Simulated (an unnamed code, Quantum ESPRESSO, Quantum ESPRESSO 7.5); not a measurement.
# Evanescent states of KZnF3, cubic perovskite type, lattice constant set to 4.047 Å

Aim: how fast states decay in the gap of KZnF3, cubic perovskite type, lattice constant set to 4.047 Å.

Calculated with Quantum ESPRESSO 7.5; plane-wave DFT, LDA, GBRV ultrasoft pseudopotentials (cross-check by the unnamed code with PAW datasets).

This is a report of a sequence of runs, with most program output left out.

### Step 1. The structure

Symmetry: Pm-3m, No. 221, cubic system. Conventional cell: a = 4.047 Å, b = 4.047 Å, c = 4.047 Å, α = 90.00°, β = 90.00°, γ = 90.00°. Nearest to K lie 12 F at 2.86 Å. Nearest to F lie 2 Zn at 2.02 Å and 4 K at 2.86 Å. Nearest to Zn lie 6 F at 2.02 Å. Farther neighbours and most contacts between anions are not listed.

As a file:

```cif
data_structure
_symmetry_space_group_name_H-M 'P 1'
_symmetry_Int_Tables_number 1
_cell_length_a 4.0470
_cell_length_b 4.0470
_cell_length_c 4.0470
_cell_angle_alpha 90.000
_cell_angle_beta 90.000
_cell_angle_gamma 90.000
_cell_volume 66.28
loop_
_atom_site_label
_atom_site_type_symbol
_atom_site_fract_x
_atom_site_fract_y
_atom_site_fract_z
_atom_site_occupancy
K1 K 0.00000 0.00000 0.00000 1
F2 F 0.50000 0.50000 0.00000 1
Zn3 Zn 0.50000 0.50000 0.50000 1
F4 F 0.50000 0.00000 0.50000 1
F5 F 0.00000 0.50000 0.50000 1
```

### Step 2. SCF with pw.x

pwcond needs a cell whose third axis lies along the current and stands perpendicular to the other two.

File scf.in:

```
&control
  prefix = 'scf'
  outdir = './out'
  pseudo_dir = './pseudo'
  calculation = 'scf'
  tprnfor = .true.
/
&system
  ibrav = 0
  nat = 5
  ntyp = 3
  ecutwfc = 40
  ecutrho = 200
  occupations = 'fixed'
  nbnd = 29
/
&electrons
  conv_thr = 1e-09
  mixing_beta = 0.6
  electron_maxstep = 120
/
ATOMIC_SPECIES
  K   39.0983  k_lda_v1.4.uspp.F.UPF
  F   18.9984  f_lda_v1.4.uspp.F.UPF
  Zn  65.3800  zn_lda_v1.uspp.F.UPF
CELL_PARAMETERS angstrom
  4.04700000000000 0.00000000000000 0.00000000000000
  0.00000000000000 4.04700000000000 0.00000000000000
  0.00000000000000 0.00000000000000 4.04700000000000
ATOMIC_POSITIONS crystal
  K   0.000000000000 0.000000000000 0.000000000000
  F   0.500000000000 0.500000000000 0.000000000000
  Zn  0.500000000000 0.500000000000 0.500000000000
  F   0.500000000000 0.000000000000 0.500000000000
  F   0.000000000000 0.500000000000 0.500000000000
K_POINTS automatic
  6 6 6 0 0 0
```

Started as:

```console
$ OMP_NUM_THREADS=1 mpirun -n 2 pw.x -nk 2 -in scf.in > scf.out
```

Read from the output:

* free energy: -9038.9014 eV
* valence top, on the run's zero: 4.361 eV
* conduction bottom, on the run's zero: 7.972 eV
* gap by band count: 3.611 eV

The run needed 10 iterations to bring the estimated error under 1e-09 Ry.

### Step 3. Complex band structure

ikind = 0 solves one period of the crystal for all kz, real and complex, at each energy and k across. ewind and epsproj trim the two-dimensional plane-wave basis; nz1 sets the subslabs.

File cbs.in:

```
&inputcond
  outdir = './out'
  prefixl = 'scf'
  band_file = 'cbs'
  ikind = 0
  ewind = 4.0
  epsproj = 1e-05
  nz1 = 7
  energy0 = 6.9
  denergy = -0.23
/
4
  0.00000000 0.00000000 1.00000000
  0.50000000 0.00000000 1.00000000
  0.50000000 0.50000000 1.00000000
  0.25000000 0.00000000 1.00000000
40
```

Started as:

```console
$ OMP_NUM_THREADS=1 mpirun -n 2 pwcond.x -in cbs.in > cbs.out
```

This step gave:

```
peak of the smallest κ at the zone centre : 0.481 Å⁻¹
energy of the peak at the zone centre     : 0 eV
peak of the smallest κ at (1/2, 0)        : 0.863 Å⁻¹
peak of the smallest κ at (1/4, 0)        : 0.794 Å⁻¹
```

K across = (0, 0) in the cell's reciprocal vectors; values within 0.0025 1/Å of each other count once, columns are sorted by size at each energy, a dash where no further value was kept. The Im kz of the slowest decaying states by energy, zero at the highest filled level of the SCF mesh:

```tsv
energy (eV)	decay 1 (Å⁻¹)	decay 2 (Å⁻¹)	decay 3 (Å⁻¹)
-2.07	0.236	0.259	0.552
-1.84	0.278	0.369	1.12
-1.61	0.15	0.278	0.283
-1.38	0.364	0.381	0.529
-1.15	0.41	0.509	0.651
-0.92	0.439	0.612	0.692
-0.69	0.458	0.705	0.723
-0.46	0.47	0.748	0.795
-0.23	0.478	0.768	0.887
0.00	0.481	0.784	0.946
0.46	0.476	0.807	0.976
0.69	0.47	0.815	0.987
0.92	0.461	0.821	0.976
1.15	0.45	0.826	0.959
1.38	0.437	0.829	0.941
1.61	0.421	0.83	0.924
1.84	0.403	0.83	0.907
2.07	0.381	0.829	0.89
2.30	0.357	0.827	0.874
2.53	0.329	0.824	0.858
2.76	0.296	0.82	0.843
2.99	0.256	0.815	0.827
3.22	0.206	0.809	0.812
3.45	0.134	0.796	0.802
3.68	0.78	0.794	0.954
3.91	0.764	0.785	0.939
4.14	0.747	0.775	0.923
4.37	0.73	0.764	0.908
4.83	0.695	0.74	0.876
5.06	0.676	0.726	0.859
5.29	0.657	0.71	0.842
5.52	0.637	0.694	0.824
5.75	0.615	0.676	0.805
5.98	0.593	0.656	0.785
6.21	0.569	0.635	0.765
6.44	0.021	0.544	0.611
6.67	0.097	0.517	0.585
6.90	0.126	0.489	0.557
```

K across = (0, 0) in the cell's reciprocal vectors. Re kz of states that move upwards against energy, zero at the highest filled level of the SCF mesh:

```tsv
energy (eV)	channel 1 (Å⁻¹)	channel 2 (Å⁻¹)
-2.07	-0.268	-
-1.84	-0.232	0.312
-1.61	-	-
-1.38	-	-
-1.15	-	-
-0.92	-	-
-0.69	-	-
-0.46	-	-
-0.23	-	-
0.00	-	-
0.46	-	-
0.69	-	-
0.92	-	-
1.15	-	-
1.38	-	-
1.61	-	-
1.84	-	-
2.07	-	-
2.30	-	-
2.53	-	-
2.76	-	-
2.99	-	-
3.22	-	-
3.45	-	-
3.68	0.0891	-
3.91	0.188	-
4.14	0.253	-
4.37	0.308	-
4.83	0.402	-
5.06	0.445	-
5.29	0.487	-
5.52	0.530	-
5.75	0.573	-
5.98	0.619	-
6.21	0.672	-
6.44	-	-
6.67	-	-
6.90	-	-
```

K across = (1/2, 0) in the cell's reciprocal vectors; values within 0.0025 1/Å of each other count once, columns are sorted by size at each energy, a dash where no further value was kept. The Im kz of the slowest decaying states by energy, zero at the highest filled level of the SCF mesh:

```tsv
energy (eV)	decay 1 (Å⁻¹)	decay 2 (Å⁻¹)	decay 3 (Å⁻¹)
-2.07	0.098	0.289	0.642
-1.84	0.085	0.324	0.4
-1.38	0.173	0.601	0.609
-1.15	0.36	0.712	0.724
-0.92	0.457	0.792	-
-0.46	0.58	0.861	0.885
-0.23	0.625	0.883	0.916
0.00	0.664	0.899	0.941
0.46	0.306	0.726	0.919
0.69	0.374	0.753	0.924
0.92	0.431	0.776	0.927
1.38	0.527	0.816	0.926
1.61	0.571	0.832	0.923
1.84	0.614	0.848	0.919
2.30	0.701	0.874	0.905
2.53	0.748	0.885	0.897
2.99	0.857	0.876	0.904
3.22	0.863	0.912	0.927
3.45	0.85	0.919	1.02
3.91	0.82	0.915	0.931
4.14	0.803	0.853	0.935
4.37	0.785	0.79	0.939
4.83	0.669	0.746	0.945
5.06	0.609	0.724	0.947
5.29	0.55	0.701	0.933
5.75	0.419	0.651	0.889
5.98	0.34	0.623	0.866
6.21	0.239	0.593	0.841
6.67	0.524	0.789	0.948
6.90	0.484	0.76	0.947
```

K across = (1/2, 1/2) in the cell's reciprocal vectors; values within 0.0025 1/Å of each other count once, columns are sorted by size at each energy, a dash where no further value was kept. The Im kz of the slowest decaying states by energy, zero at the highest filled level of the SCF mesh:

```tsv
energy (eV)	decay 1 (Å⁻¹)	decay 2 (Å⁻¹)	decay 3 (Å⁻¹)
-2.07	0.852	1.25	1.39
-1.84	0.218	0.33	0.395
-1.38	0.125	0.503	0.576
-1.15	0.313	0.647	0.983
-0.92	0.406	0.7	1.09
-0.46	0.521	0.778	1.16
-0.23	0.561	0.808	1.19
0.00	0.594	0.743	0.835
0.46	0.248	0.646	0.881
0.69	0.301	0.666	0.9
0.92	0.345	0.683	0.918
1.38	0.414	0.71	0.95
1.61	0.442	0.72	0.964
1.84	0.469	0.728	0.977
2.30	0.514	0.739	1
2.53	0.534	0.742	1.01
2.99	0.57	0.743	1.03
3.22	0.586	0.742	1.03
3.45	0.602	0.739	1.04
3.91	0.629	0.728	1.05
4.14	0.642	0.721	1.05
4.37	0.654	0.712	1.05
4.83	0.676	0.69	1.04
5.06	0.676	0.687	1.02
5.29	0.661	0.696	0.989
5.75	0.625	0.715	0.934
5.98	0.604	0.723	0.906
6.21	0.58	0.731	0.878
6.67	0.524	0.745	0.82
6.90	0.491	0.751	0.789
```

K across = (1/4, 0) in the cell's reciprocal vectors; values within 0.0025 1/Å of each other count once, columns are sorted by size at each energy, a dash where no further value was kept. The Im kz of the slowest decaying states by energy, zero at the highest filled level of the SCF mesh:

```tsv
energy (eV)	decay 1 (Å⁻¹)	decay 2 (Å⁻¹)	decay 3 (Å⁻¹)
-2.07	0.297	0.53	0.647
-1.84	0.127	0.354	0.637
-1.61	0.363	0.498	0.568
-1.38	0.308	0.567	0.661
-1.15	0.412	0.685	0.718
-0.92	0.482	0.757	0.769
-0.69	0.532	0.785	0.835
-0.46	0.279	0.566	0.805
-0.23	0.433	0.577	0.819
0.00	0.568	0.828	0.919
0.46	0.67	0.832	0.948
0.69	0.713	0.827	0.963
0.92	0.755	0.816	0.979
1.15	0.794	0.798	0.998
1.38	0.775	0.833	0.974
1.61	0.746	0.871	0.951
1.84	0.714	0.91	0.933
2.07	0.68	0.918	0.949
2.30	0.645	0.905	0.99
2.53	0.61	0.893	1.03
2.76	0.574	0.88	1.05
2.99	0.538	0.868	1.05
3.22	0.501	0.856	1.05
3.45	0.461	0.842	1.02
3.68	0.419	0.829	1.00
3.91	0.372	0.814	0.985
4.14	0.319	0.798	0.966
4.37	0.254	0.782	0.947
4.83	0.747	0.908	1.00
5.06	0.728	0.889	1
5.29	0.708	0.868	0.996
5.52	0.687	0.847	0.991
5.75	0.665	0.825	0.986
5.98	0.642	0.802	0.98
6.21	0.617	0.778	0.975
6.44	0.591	0.753	0.969
6.67	0.564	0.725	0.963
6.90	0.534	0.696	0.957
```

### Step 4. Complex bands with pwcond.x, with epsproj = 0.01

How much does a setting matter? One run is repeated with a change.

cbs.w.in, as its differences from the input of step 3:

```diff
@@ -3,6 +3,6 @@
   prefixl = 'scf'
-  band_file = 'cbs'
+  band_file = 'cbs.w'
   ikind = 0
   ewind = 4.0
-  epsproj = 1e-05
+  epsproj = 0.01
   nz1 = 7
```

Started as:

```console
$ OMP_NUM_THREADS=1 mpirun -n 2 pwcond.x -in cbs.w.in > cbs.w.out
```

The changed values were drawn from a wide range, not chosen for quality; the comparison shows what they did here together.

Beside the run it was changed from:

```tsv
quantity	this run	unchanged run	difference
peak of the smallest κ at the zone centre (Å⁻¹)	0.487	0.481	0.0060
```

At one or more of the first three k points this run gives no bounded stop band to compare.

The physical values in this table move by up to 1.2 %.

### Step 5. Complex bands with pwcond.x, with nenergy = 0

Another try, with an input changed as a hurried user might.

cbs.bad.in, as its differences from the input of step 3:

```diff
@@ -3,3 +3,3 @@
   prefixl = 'scf'
-  band_file = 'cbs'
+  band_file = 'cbs.bad'
   ikind = 0
@@ -16,2 +16,2 @@
   0.25000000 0.00000000 1.00000000
-40
+0
```

Started as:

```console
$ OMP_NUM_THREADS=1 mpirun -n 2 pwcond.x -in cbs.bad.in > cbs.bad.out
```

The run finished, but its numbers are not taken as the system's. The fault: no energies.

### Step 6. The same in the unnamed code

As a check, the same structure is run in the unnamed code.

Level of this step: plane-wave DFT, LDA, unnamed-code PAW (unnamed code).

File input.yaml:

```yaml
crystal:
  lattice:
    - [4.047, 0.0, 0.0]
    - [0.0, 4.047, 0.0]
    - [0.0, 0.0, 4.047]
  atoms:
    - { symbol: K, position: [0.0, 0.0, 0.0] }
    - { symbol: F, position: [0.5, 0.5, 0.0] }
    - { symbol: Zn, position: [0.5, 0.5, 0.5] }
    - { symbol: F, position: [0.5, 0.0, 0.5] }
    - { symbol: F, position: [0.0, 0.5, 0.5] }
kpoints:
  mp_grid: { grid: [6, 6, 6] }
hamiltonian:
  xc: lda
scf:
  occupations: { method: fixed }
  convergence: { dr2_threshold: 1.0e-09 }
output:
  transmission:
    leads: [[0, 0]]
    kpoints: [[0, 0], [0.5, 0], [0.5, 0.5], [0.25, 0]]
    e_range: [-2.07, 6.9]
    de: 0.23
```

Started as:

```console
$ dft run input.yaml --threads 2 --pin off --max-ram 4096MiB --backend cpu --events-out ev --progress --plain --runs-dir out
```

The job ended after 27 s (2 threads; peak memory 0.33 GiB).

Numbers from this step:

| Property | Result |
| --- | --- |
| free energy | -7128.3803 eV |
| gap by band count | 3.639 eV |
| symmetry operations | 48 |
| slowest decay at the grid energy nearest mid-gap | 0.4064 Å⁻¹ |
| peak of the smallest κ at the zone centre | 0.4837 Å⁻¹ |
| peak of the smallest κ at (1/2, 0) | 0.8646 Å⁻¹ |
| peak of the smallest κ at (1/4, 0) | 0.7960 Å⁻¹ |
| valence top, on the run's zero | 3.764 eV |

K across = (0, 0) in the cell's reciprocal vectors; values within 0.0025 1/Å of each other count once, columns are sorted by size at each energy, a dash where no further value was kept. Im kz of the slowest decaying states against energy, zero at the highest filled level of the SCF mesh:

```tsv
energy (eV)	decay 1 (Å⁻¹)	decay 2 (Å⁻¹)	decay 3 (Å⁻¹)
-2.07	0.237	0.257	0.521
-1.84	0.00974	0.273	0.372
-1.61	0.118	0.270	0.288
-1.38	0.368	0.371	0.524
-1.15	0.413	0.501	0.652
-0.92	0.442	0.605	0.694
-0.69	0.461	0.698	0.725
-0.46	0.473	0.750	0.788
-0.23	0.481	0.770	0.880
0.00	0.484	0.786	0.948
0.46	0.480	0.809	0.978
0.69	0.473	0.817	0.989
0.92	0.465	0.823	0.978
1.15	0.454	0.827	0.961
1.38	0.440	0.830	0.943
1.61	0.425	0.832	0.926
1.84	0.406	0.832	0.909
2.07	0.385	0.831	0.892
2.30	0.361	0.829	0.876
2.53	0.334	0.826	0.860
2.76	0.301	0.822	0.844
2.99	0.262	0.817	0.828
3.22	0.214	0.811	0.986
3.45	0.145	0.797	0.804
3.68	0.781	0.796	0.956
3.91	0.765	0.787	0.940
4.14	0.749	0.777	0.925
4.37	0.732	0.766	0.910
4.83	0.697	0.742	0.878
5.06	0.678	0.728	0.861
5.29	0.658	0.713	0.844
5.52	0.638	0.696	0.826
5.75	0.617	0.678	0.807
5.98	0.595	0.658	0.788
6.21	0.571	0.637	0.767
6.44	0.546	0.614	0.746
6.67	0.0954	0.519	0.588
6.90	0.125	0.491	0.559
```

K across = (0, 0) in the cell's reciprocal vectors. Table of Re kz of states that move upwards, channel 1 by energy, zero at the highest filled level of the SCF mesh:

```tsv
energy (eV)	Re kz of states that move upwards, channel 1 (Å⁻¹)
-2.07	-0.261
-1.84	-
-1.61	-
-1.38	-
-1.15	-
-0.92	-
-0.69	-
-0.46	-
-0.23	-
0.00	-
0.46	-
0.69	-
0.92	-
1.15	-
1.38	-
1.61	-
1.84	-
2.07	-
2.30	-
2.53	-
2.76	-
2.99	-
3.22	-
3.45	-
3.68	0.0695
3.91	0.179
4.14	0.247
4.37	0.303
4.83	0.398
5.06	0.441
5.29	0.484
5.52	0.526
5.75	0.570
5.98	0.616
6.21	0.668
6.44	0.769
6.67	-
6.90	-
```

K across = (1/2, 0) in the cell's reciprocal vectors; values within 0.0025 1/Å of each other count once, columns are sorted by size at each energy, a dash where no further value was kept. The Im kz of the slowest decaying states by energy, zero at the highest filled level of the SCF mesh:

```tsv
energy (eV)	decay 1 (Å⁻¹)	decay 2 (Å⁻¹)	decay 3 (Å⁻¹)
-2.07	0.0823	0.285	0.644
-1.84	0.0881	0.324	0.386
-1.61	0.346	0.416	0.445
-1.38	0.172	0.597	0.617
-1.15	0.360	0.709	0.729
-0.92	0.457	0.791	0.799
-0.69	0.526	0.833	0.849
-0.46	0.581	0.862	0.888
-0.23	0.626	0.884	0.918
0.00	0.0273	0.664	0.900
0.46	0.310	0.727	0.920
0.69	0.378	0.754	0.925
0.92	0.434	0.777	0.928
1.15	0.484	0.798	0.929
1.38	0.531	0.817	0.927
1.61	0.575	0.834	0.924
1.84	0.618	0.849	0.920
2.07	0.661	0.863	0.914
2.30	0.706	0.876	0.907
2.53	0.753	0.887	0.898
2.76	0.805	0.888	0.897
2.99	0.865	0.877	0.906
3.22	0.865	0.914	0.936
3.45	0.851	0.921	1.02
3.68	0.837	0.927	0.970
3.91	0.821	0.914	0.933
4.14	0.804	0.852	0.937
4.37	0.786	0.789	0.941
4.83	0.668	0.747	0.947
5.06	0.609	0.726	0.949
5.29	0.550	0.703	0.934
5.52	0.488	0.679	0.913
5.75	0.420	0.653	0.890
5.98	0.342	0.625	0.867
6.21	0.242	0.595	0.843
6.44	0.0170	0.562	0.817
6.67	0.526	0.790	0.950
6.90	0.486	0.761	0.950
```

K across = (1/2, 1/2) in the cell's reciprocal vectors; values within 0.0025 1/Å of each other count once, columns are sorted by size at each energy, a dash where no further value was kept. Table of Im kz of the slowest decaying states by energy, zero at the highest filled level of the SCF mesh:

```tsv
energy (eV)	decay 1 (Å⁻¹)	decay 2 (Å⁻¹)	decay 3 (Å⁻¹)
-2.07	0.856	1.25	1.39
-1.84	0.226	0.322	0.403
-1.61	0.471	0.797	0.918
-1.38	0.123	0.554	0.579
-1.15	0.313	0.650	0.991
-0.92	0.406	0.703	1.09
-0.69	0.471	0.745	1.13
-0.46	0.521	0.780	1.16
-0.23	0.562	0.811	1.19
0.00	0.0108	0.257	0.595
0.46	0.250	0.647	0.883
0.69	0.303	0.667	0.903
0.92	0.347	0.685	0.921
1.15	0.384	0.699	0.937
1.38	0.416	0.711	0.953
1.61	0.445	0.722	0.967
1.84	0.471	0.730	0.980
2.07	0.495	0.736	0.992
2.30	0.517	0.741	1.00
2.53	0.537	0.744	1.01
2.76	0.556	0.745	1.02
2.99	0.573	0.745	1.03
3.22	0.590	0.744	1.04
3.45	0.605	0.741	1.04
3.68	0.619	0.736	1.05
3.91	0.633	0.731	1.05
4.14	0.646	0.723	1.05
4.37	0.658	0.714	1.06
4.83	0.681	0.692	1.04
5.06	0.679	0.692	1.02
5.29	0.664	0.702	0.989
5.52	0.647	0.712	0.962
5.75	0.628	0.721	0.934
5.98	0.607	0.730	0.906
6.21	0.583	0.738	0.878
6.44	0.557	0.746	0.849
6.67	0.527	0.753	0.819
6.90	0.494	0.760	0.789
```

K across = (1/4, 0) in the cell's reciprocal vectors; values within 0.0025 1/Å of each other count once, columns are sorted by size at each energy, a dash where no further value was kept. The Im kz of the slowest decaying states by energy, zero at the highest filled level of the SCF mesh:

```tsv
energy (eV)	decay 1 (Å⁻¹)	decay 2 (Å⁻¹)	decay 3 (Å⁻¹)
-2.07	0.294	0.534	0.639
-1.84	0.136	0.354	0.639
-1.61	0.357	0.508	0.568
-1.38	0.307	0.563	0.661
-1.15	0.413	0.682	0.718
-0.92	0.483	0.757	0.767
-0.69	0.534	0.786	0.834
-0.46	0.279	0.568	0.806
-0.23	0.433	0.580	0.820
0.00	0.570	0.829	0.920
0.46	0.671	0.833	0.949
0.69	0.715	0.828	0.964
0.92	0.756	0.817	0.980
1.15	0.796	0.800	0.999
1.38	0.777	0.835	0.976
1.61	0.748	0.873	0.953
1.84	0.716	0.912	0.935
2.07	0.682	0.920	0.952
2.30	0.648	0.906	0.993
2.53	0.613	0.894	1.04
2.76	0.578	0.882	1.05
2.99	0.542	0.870	1.05
3.22	0.504	0.857	1.05
3.45	0.465	0.844	1.03
3.68	0.423	0.830	1.01
3.91	0.377	0.815	0.986
4.14	0.324	0.800	0.967
4.37	0.261	0.783	0.948
4.83	0.748	0.910	1.01
5.06	0.729	0.890	1.00
5.29	0.709	0.869	0.998
5.52	0.688	0.848	0.993
5.75	0.666	0.826	0.988
5.98	0.643	0.804	0.983
6.21	0.619	0.780	0.977
6.44	0.593	0.754	0.972
6.67	0.565	0.727	0.966
6.90	0.536	0.698	0.960
```

### Step 7. By hand

T falls as exp(−2κd). With κ = 0.406 1/Å, 10 Å of barrier pass exp(−2 × 0.406 × 10) = 3.0e-4 of that channel, interfaces aside.

### Step 8. Results

| Quantity | Value |
| --- | --- |
| gap on the SCF mesh | 3.61 eV |
| smallest κ at mid-gap among the four k points, at the zone centre | 0.406 Å⁻¹ |
| peak of the smallest κ in the stop band at the zone centre | 0.481 Å⁻¹ |
| peak of the smallest κ in the stop band at (1/2, 0) | 0.863 Å⁻¹ |
| peak of the smallest κ in the stop band at (1/4, 0) | 0.794 Å⁻¹ |
| energy of the peak at the zone centre, over the highest filled level | 0.00 eV |
| peak at the zone centre by the unnamed code | 0.484 Å⁻¹ |

**Reading.** With a gap of 3.61 eV on the mesh, the smallest κ at mid-gap among the four k points, at the zone centre is 0.406 Å⁻¹ (LDA, GBRV ultrasoft). For a barrier with the Fermi level at mid-gap the slowest state found, at the zone centre, loses a factor of ten in probability every 2.8 Å or so. Stop bands away from the zone centre are mostly wider than the gap, so their peaks can lie above the conduction bottom. At the zone centre pwcond's peak is 0.481 and the unnamed code's 0.484 1/Å, 1 % apart. A semilocal gap is too small, often by a third to a half and by more in narrow-gap crystals, so real barriers decay faster.

[Logs are printed without paths, hosts, clocks, repeated set-up lines and the standing remarks that a program may print on its own settings, such as how far it seeks lower states.]

[Hosts, paths, dates, database ids (printed as entryN), source tags and the programs' standing remarks are cut or masked in the printed files.]

[Maps of the electrostatic potential energy from the unnamed code leave out the sawtooth potential of an applied field or a dipole correction, so their vacuum need not be flat; planar profiles and work functions include it.]
